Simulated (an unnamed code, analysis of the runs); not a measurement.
# From contact to tunnelling in a linear Sb chain, part 4 of 5

Aim: how does the conductance of a linear Sb chain fall as one bond is opened?

unnamed code; DFT PBE, plane waves, PAW; relaxation of a chain's period (the session's first sound run).

So far, conductance of the junction (G₀): step 4 (transmission between the leads, stretch of the bond -0.2 Å) 2.93; step 5 (stretch of the bond 0.3 Å) 2.80; step 7 (stretch of the bond 0.7 Å) 1.95; step 8 (stretch of the bond 1.2 Å) 0.860; step 9 (stretch of the bond 1.8 Å) 0.250.

## (10) Conductance and thermopower from T(E)

This step: Landauer integrals over the computed T(E), interpolated linearly between its energies (analysis of the runs above).

This step gave:

| Property | Result |
| --- | --- |
| conductance at 300 K, interpolated from T(E) | 0.2497 G₀ |
| thermopower at 300 K | -4.417 μV/K |
| Lorenz number over L0 | 0.9883 |

T(E) held rigid; rough near sharp steps of T(E). Conductance at 300 K against shift of the leads' level:

```
shift of the leads' level (eV)  conductance at 300 K (G₀)
                         -1.65                     0.0808
                         -1.55                     0.0869
                         -1.45                     0.0941
                         -1.40                     0.0974
                         -1.30                      0.105
                         -1.20                      0.113
                         -1.10                      0.123
                         -1.05                      0.127
                         -0.95                      0.134
                         -0.85                      0.139
                         -0.75                      0.144
                         -0.65                      0.149
                         -0.60                      0.153
                         -0.50                      0.162
                         -0.40                      0.174
                         -0.30                      0.190
                         -0.20                      0.210
                         -0.15                      0.221
                         -0.05                      0.241
                          0.05                      0.256
                          0.15                      0.263
                          0.20                      0.264
                          0.30                      0.261
                          0.40                      0.258
                          0.50                      0.256
                          0.60                      0.256
                          0.65                      0.258
                          0.75                      0.262
                          0.85                      0.269
                          0.95                      0.277
                          1.05                      0.285
                          1.10                      0.289
                          1.20                      0.294
                          1.30                      0.297
                          1.40                      0.297
                          1.45                      0.296
                          1.55                      0.294
                          1.65                      0.292
```

T(E) held rigid; rough near sharp steps of T(E). Table of thermopower at 300 K by shift of the leads' level:

```
shift of the leads' level (eV)  thermopower at 300 K (μV/K)
                         -1.65                        -4.24
                         -1.55                        -6.03
                         -1.40                        -5.07
                         -1.30                        -5.46
                         -1.20                        -5.95
                         -1.10                        -5.45
                         -0.95                        -3.29
                         -0.85                        -2.43
                         -0.75                        -2.48
                         -0.65                        -3.13
                         -0.50                        -4.70
                         -0.40                        -5.95
                         -0.30                        -7.03
                         -0.15                        -7.13
                         -0.05                        -5.58
                          0.05                        -3.15
                          0.15                       -0.815
                          0.30                        0.922
                          0.40                        0.863
                          0.50                        0.254
                          0.65                       -0.938
                          0.75                        -1.61
                          0.85                        -2.05
                          0.95                        -2.16
                          1.10                        -1.68
                          1.20                        -1.04
                          1.30                       -0.343
                          1.40                        0.200
                          1.55                        0.536
                          1.65                        0.545
```

The two levels move by half the bias each and T(E) is held rigid. Table of current from the zero-bias T(E) by bias:

```
bias (V)  current from the zero-bias T(E) (μA)
   0.000                                     0
   0.100                                  1.93
   0.200                                  3.85
   0.300                                  5.74
   0.400                                  7.60
   0.500                                  9.41
   0.600                                  11.2
   0.700                                  12.9
   0.800                                  14.6
   0.900                                  16.3
   1.000                                  17.9
   1.100                                  19.5
   1.200                                  21.1
   1.300                                  22.7
   1.400                                  24.2
   1.500                                  25.8
   1.600                                  27.4
   1.700                                  29.0
   1.800                                  30.5
   1.900                                  32.1
   2.000                                  33.7
```

The thermopower is -4.42 μV/K. The Lorenz ratio is 0.99, where the Wiedemann-Franz law gives 1. Moving the level by up to 0.1 eV either way gives -6.5 to -1.9 μV/K.

## (11) The open system, stretch of the bond 2.5 Å

This step: DFT PBE, plane waves, PAW; transmission of a junction in a chain (unnamed code).

The bond is now opened by 2.5 Å, the other bonds kept.

The cell differs from the one that the last finished run ended in (c 34.631 → 35.331 Å).

Input file input.yaml:

```yaml
crystal:
  lattice:
    - [7.5, 0.0, 0.0]
    - [0.0, 7.5, 0.0]
    - [0.0, 0.0, 35.3310313635]
  atoms:
    - { symbol: Sb, position: [0.5, 0.5, 0.0] }
    - { symbol: Sb, position: [0.5, 0.5, 0.077436723] }
    - { symbol: Sb, position: [0.5, 0.5, 0.154873446] }
    - { symbol: Sb, position: [0.5, 0.5, 0.232310168] }
    - { symbol: Sb, position: [0.5, 0.5, 0.309746891] }
    - { symbol: Sb, position: [0.5, 0.5, 0.387183614] }
    - { symbol: Sb, position: [0.5, 0.5, 0.535379663] }
    - { symbol: Sb, position: [0.5, 0.5, 0.612816386] }
    - { symbol: Sb, position: [0.5, 0.5, 0.690253109] }
    - { symbol: Sb, position: [0.5, 0.5, 0.767689832] }
    - { symbol: Sb, position: [0.5, 0.5, 0.845126554] }
    - { symbol: Sb, position: [0.5, 0.5, 0.922563277] }
kpoints:
  mp_grid: { grid: [1, 1, 4] }
scf:
  occupations: { method: fermi_dirac, width: 0.05 }
hamiltonian:
  xc: pbe
output:
  transmission:
    e_range: [-2, 2]
    de: 0.035
    kmesh: [1, 1]
    reduced_basis: true
    leads: [[11, 0]]
  dos: { projected: true, e_range: [-4, 3] }
  write_potential: true
  write_density: true
  volumetric_format: npy
```

The run is started by

```bash
$ dft run input.yaml --threads 4 --pin off --max-ram 8192MiB --backend cpu --events-out ev --progress --plain --runs-dir out
```

Numbers of over 12 decimals in the logs are rounded to 6 here.

Log:

```text
[...]
Crystal: 12 atoms, lattice volume = 1987.371 Å³
Basis set: ecut = 420 eV, 38879 PW (Γ)
Bands: 108, of which v1, the nominal top of the filled ones, is band 90 counted from 1 (89 counted from 0)
Symmetry: 16 space group operations
[...]
k-points: 3 of 4
[...]
points     : 1, standing for a mesh of 1 x 1
[...]
filled         : 11.1 meV under the level at which it is neutral
    channels       : 3.000000e0 a spin
[...]
junction   : crystal 0 to crystal 0, -0.67 to 31.93 Å
    transmission   : 5.281897e-2 a spin
[...]
conductance    : 7.2842e12 S/m² at 300 K (7.2864e12 on every other energy)
[...]
resistance     : 1.3486e-1 Ω µm² beyond half of each lead's own
[key lines of the parts left out:]
SCF converged after 12 iterations
Free energy (F): -77798.855091 eV
Fermi energy:    -2.189841 eV
```

The job ended after 48 s (4 threads of Arm Neoverse V1, shared host; peak memory 3.3 GiB; 3 min of CPU time).

The transmission, one spin by energy, zero at the Fermi level:

```
energy (eV)  transmission, one spin
     -2.000                  0.0115
     -1.790                  0.0132
     -1.615                  0.0148
     -1.405                  0.0177
     -1.195                  0.0211
     -0.985                  0.0251
     -0.810                  0.0277
     -0.600                  0.0311
     -0.390                  0.0364
     -0.215                  0.0432
     -0.005                  0.0528
      0.205                  0.0581
      0.415                  0.0599
      0.590                  0.0626
      0.800                  0.0683
      1.010                  0.0763
      1.185                  0.0831
      1.395                  0.0901
      1.605                  0.0968
      1.815                   0.105
```

The conductance is 0.0529 G₀, with 3 channels a spin open in the lead. The conductance is 0.21 times that of the last run that gave one. The lead's Hamiltonian steps by 71.4 meV, which the program calls too much for a lead. The largest term of the program's error estimate is 10 %.

## (12) The open system, stretch of the bond 3.3 Å

The bond is now opened by 3.3 Å, the other bonds kept.

The cell differs from the one that the last finished run ended in (c 35.331 → 36.131 Å).

input.yaml, the sections that differ from step 11:

```yaml
crystal:
  lattice:
    - [7.5, 0.0, 0.0]
    - [0.0, 7.5, 0.0]
    - [0.0, 0.0, 36.1310313635]
  atoms:
    - { symbol: Sb, position: [0.5, 0.5, 0.0] }
    - { symbol: Sb, position: [0.5, 0.5, 0.075722147] }
    - { symbol: Sb, position: [0.5, 0.5, 0.151444295] }
    - { symbol: Sb, position: [0.5, 0.5, 0.227166442] }
    - { symbol: Sb, position: [0.5, 0.5, 0.302888589] }
    - { symbol: Sb, position: [0.5, 0.5, 0.378610737] }
    - { symbol: Sb, position: [0.5, 0.5, 0.545667116] }
    - { symbol: Sb, position: [0.5, 0.5, 0.621389263] }
    - { symbol: Sb, position: [0.5, 0.5, 0.697111411] }
    - { symbol: Sb, position: [0.5, 0.5, 0.772833558] }
    - { symbol: Sb, position: [0.5, 0.5, 0.848555705] }
    - { symbol: Sb, position: [0.5, 0.5, 0.924277853] }
# kpoints, scf, hamiltonian, output: as in step 11
```

Log:

```text
[...]
Crystal: 12 atoms, lattice volume = 2032.371 Å³
Basis set: ecut = 420 eV, 39785 PW (Γ)
Bands: 108, of which v1, the nominal top of the filled ones, is band 90 counted from 1 (89 counted from 0)
Symmetry: 16 space group operations
[...]
k-points: 3 of 4
[...]
basis      : 497 plane waves across, 46 finite elements along
  points     : 1, standing for a mesh of 1 x 1
[...]
filled         : 9.5 meV under the level at which it is neutral
    channels       : 3.000000e0 a spin
[...]
junction   : crystal 0 to crystal 0, -0.67 to 32.73 Å
    transmission   : 8.738450e-3 a spin
[...]
conductance    : 1.2073e12 S/m² at 300 K (1.2078e12 on every other energy)
[...]
resistance     : 8.2590e-1 Ω µm² beyond half of each lead's own
[key lines of the parts left out:]
SCF converged after 12 iterations
Free energy (F): -77798.835607 eV
Fermi energy:    -2.236041 eV
```

Wall time 49 s (4 threads); peak memory 3.3 GiB; 3 min of CPU time.

The conductance is 0.00876 G₀, with 3 channels a spin open in the lead. The conductance is 0.17 times that of the last run that gave one. The lead's Hamiltonian steps by 73.0 meV, which the program calls too much for a lead. The largest term of the program's error estimate is 13 %.

## (13) The open system, stretch of the bond 4.2 Å

The bond is now opened by 4.2 Å, the other bonds kept.

The cell differs from the one that the last finished run ended in (c 36.131 → 37.031 Å).

input.yaml, the sections that differ from step 12:

```yaml
crystal:
  lattice:
    - [7.5, 0.0, 0.0]
    - [0.0, 7.5, 0.0]
    - [0.0, 0.0, 37.0310313635]
  atoms:
    - { symbol: Sb, position: [0.5, 0.5, 0.0] }
    - { symbol: Sb, position: [0.5, 0.5, 0.073881801] }
    - { symbol: Sb, position: [0.5, 0.5, 0.147763601] }
    - { symbol: Sb, position: [0.5, 0.5, 0.221645402] }
    - { symbol: Sb, position: [0.5, 0.5, 0.295527203] }
    - { symbol: Sb, position: [0.5, 0.5, 0.369409004] }
    - { symbol: Sb, position: [0.5, 0.5, 0.556709196] }
    - { symbol: Sb, position: [0.5, 0.5, 0.630590996] }
    - { symbol: Sb, position: [0.5, 0.5, 0.704472797] }
    - { symbol: Sb, position: [0.5, 0.5, 0.778354598] }
    - { symbol: Sb, position: [0.5, 0.5, 0.852236399] }
    - { symbol: Sb, position: [0.5, 0.5, 0.926118199] }
# kpoints, scf, hamiltonian, output: as in step 12
```

Log:

```text
[...]
Crystal: 12 atoms, lattice volume = 2082.996 Å³
Basis set: ecut = 420 eV, 40755 PW (Γ)
Bands: 108, of which v1, the nominal top of the filled ones, is band 90 counted from 1 (89 counted from 0)
Symmetry: 16 space group operations
[...]
k-points: 3 of 4
[...]
basis      : 497 plane waves across, 47 finite elements along
  points     : 1, standing for a mesh of 1 x 1
[...]
filled         : 8.9 meV under the level at which it is neutral
    channels       : 3.000000e0 a spin
[...]
junction   : crystal 0 to crystal 0, -0.67 to 33.63 Å
    transmission   : 1.149881e-3 a spin
[...]
conductance    : 1.5919e11 S/m² at 300 K (1.5929e11 on every other energy)
[...]
resistance     : 6.2796e0 Ω µm² beyond half of each lead's own
[key lines of the parts left out:]
SCF converged after 12 iterations
Free energy (F): -77798.830450 eV
Fermi energy:    -2.287934 eV
```

It took 50 s on 4 threads; peak memory 3.4 GiB.

The conductance is 0.00116 G₀, with 3 channels a spin open in the lead. The conductance is 0.13 times that of the last run that gave one. The lead's Hamiltonian steps by 73.6 meV, which the program calls too much for a lead. The largest term of the program's error estimate is 16 %.

## (14) The series together

Times are for 4 threads of Arm Neoverse V1, shared host. Results by setting:

```
no.  stretch of the bond (Å)  conductance at 300 K (G₀)  time  memory (GiB)
  1                     -0.2                      2.930  44 s           3.0
  2                      0.3                      2.799  45 s           3.1
  3                      0.7                      1.954  47 s           3.1
  4                      1.2                     0.8601  48 s           3.2
  5                      1.8                     0.2498  46 s           3.2
  6                      2.5                    0.05288  48 s           3.3
  7                      3.3                   0.008765  49 s           3.3
  8                      4.2                   0.001156  50 s           3.4
```

The runs together. Transmission against energy, zero at the Fermi level:

```
energy (eV)   -0.2    0.3    1.2     1.8      3.3      4.2
    -2.0000  0.975  0.930  0.274  0.0688  0.00144   1.3e-4
    -1.7550  0.976  0.934  0.292  0.0768  0.00175   1.7e-4
    -1.5100   2.25   1.74  0.338  0.0900  0.00219   2.2e-4
    -1.2650   2.63   2.21  0.402   0.107  0.00277   2.9e-4
    -0.9850   2.73   2.42  0.491   0.132  0.00363   4.0e-4
    -0.7400   2.77   2.46  0.514   0.144  0.00436   5.1e-4
    -0.4950   2.85   2.58  0.565   0.162  0.00530   6.5e-4
    -0.2500   2.91   2.73  0.699   0.199  0.00676   8.6e-4
    -0.0050   2.93   2.80  0.861   0.250  0.00874  0.00115
     0.0650   2.93   2.80  0.883   0.259  0.00925  0.00123
     0.1350   2.93   2.80  0.889   0.263  0.00969  0.00132
     0.2400   2.92   2.78  0.874   0.264   0.0102  0.00144
     0.4850   2.90   2.73  0.810   0.256   0.0115  0.00175
     0.7650   2.88   2.70  0.790   0.263   0.0138  0.00230
     1.0100   2.88   2.70  0.814   0.282   0.0168  0.00299
     1.2550   2.87   2.68  0.816   0.296   0.0203  0.00394
     1.3600   2.86   2.66  0.799   0.297   0.0220  0.00444
     1.5000   2.84   2.61  0.762   0.296   0.0244  0.00523
     1.7450   2.75   2.44  0.685   0.290   0.0298  0.00707
```

## (15) Fit

This step: exponential fit of the tunnelling conductance (analysis of the runs above).

A straight line through the logarithm tests for exponential decay.

The conductance of the junction by stretch of one bond:

```
stretch of one bond (Å)  conductance of the junction (G₀)
                  1.800                             0.250
                  2.500                            0.0529
                  3.300                           0.00876
                  4.200                           0.00116
```

Least-squares line through the logarithm of the conductance of the junction (ln values against stretch of one bond). The fit:

```
 slope  intercept  r.m.s. residual  points
-2.241      2.654         0.006572       4
```

By hand, from the two widest gaps: β = ln(0.00876 / 0.00116) / 0.9 Å = 2.25 per Å. With G ∝ exp(−2κd), κ = 1.126 Å⁻¹, and a flat barrier of ħ²κ²/2m = 3.81 eV·Å² × κ² = 4.83 eV would give it.

[end of part 4 of 5]

[Logs are printed without paths, hosts, clocks, repeated set-up lines and the standing remarks that a program may print on its own settings, such as how far it seeks lower states.]

[Hosts, paths, dates, database ids (printed as entryN), source tags and the programs' standing remarks are cut or masked in the printed files.]
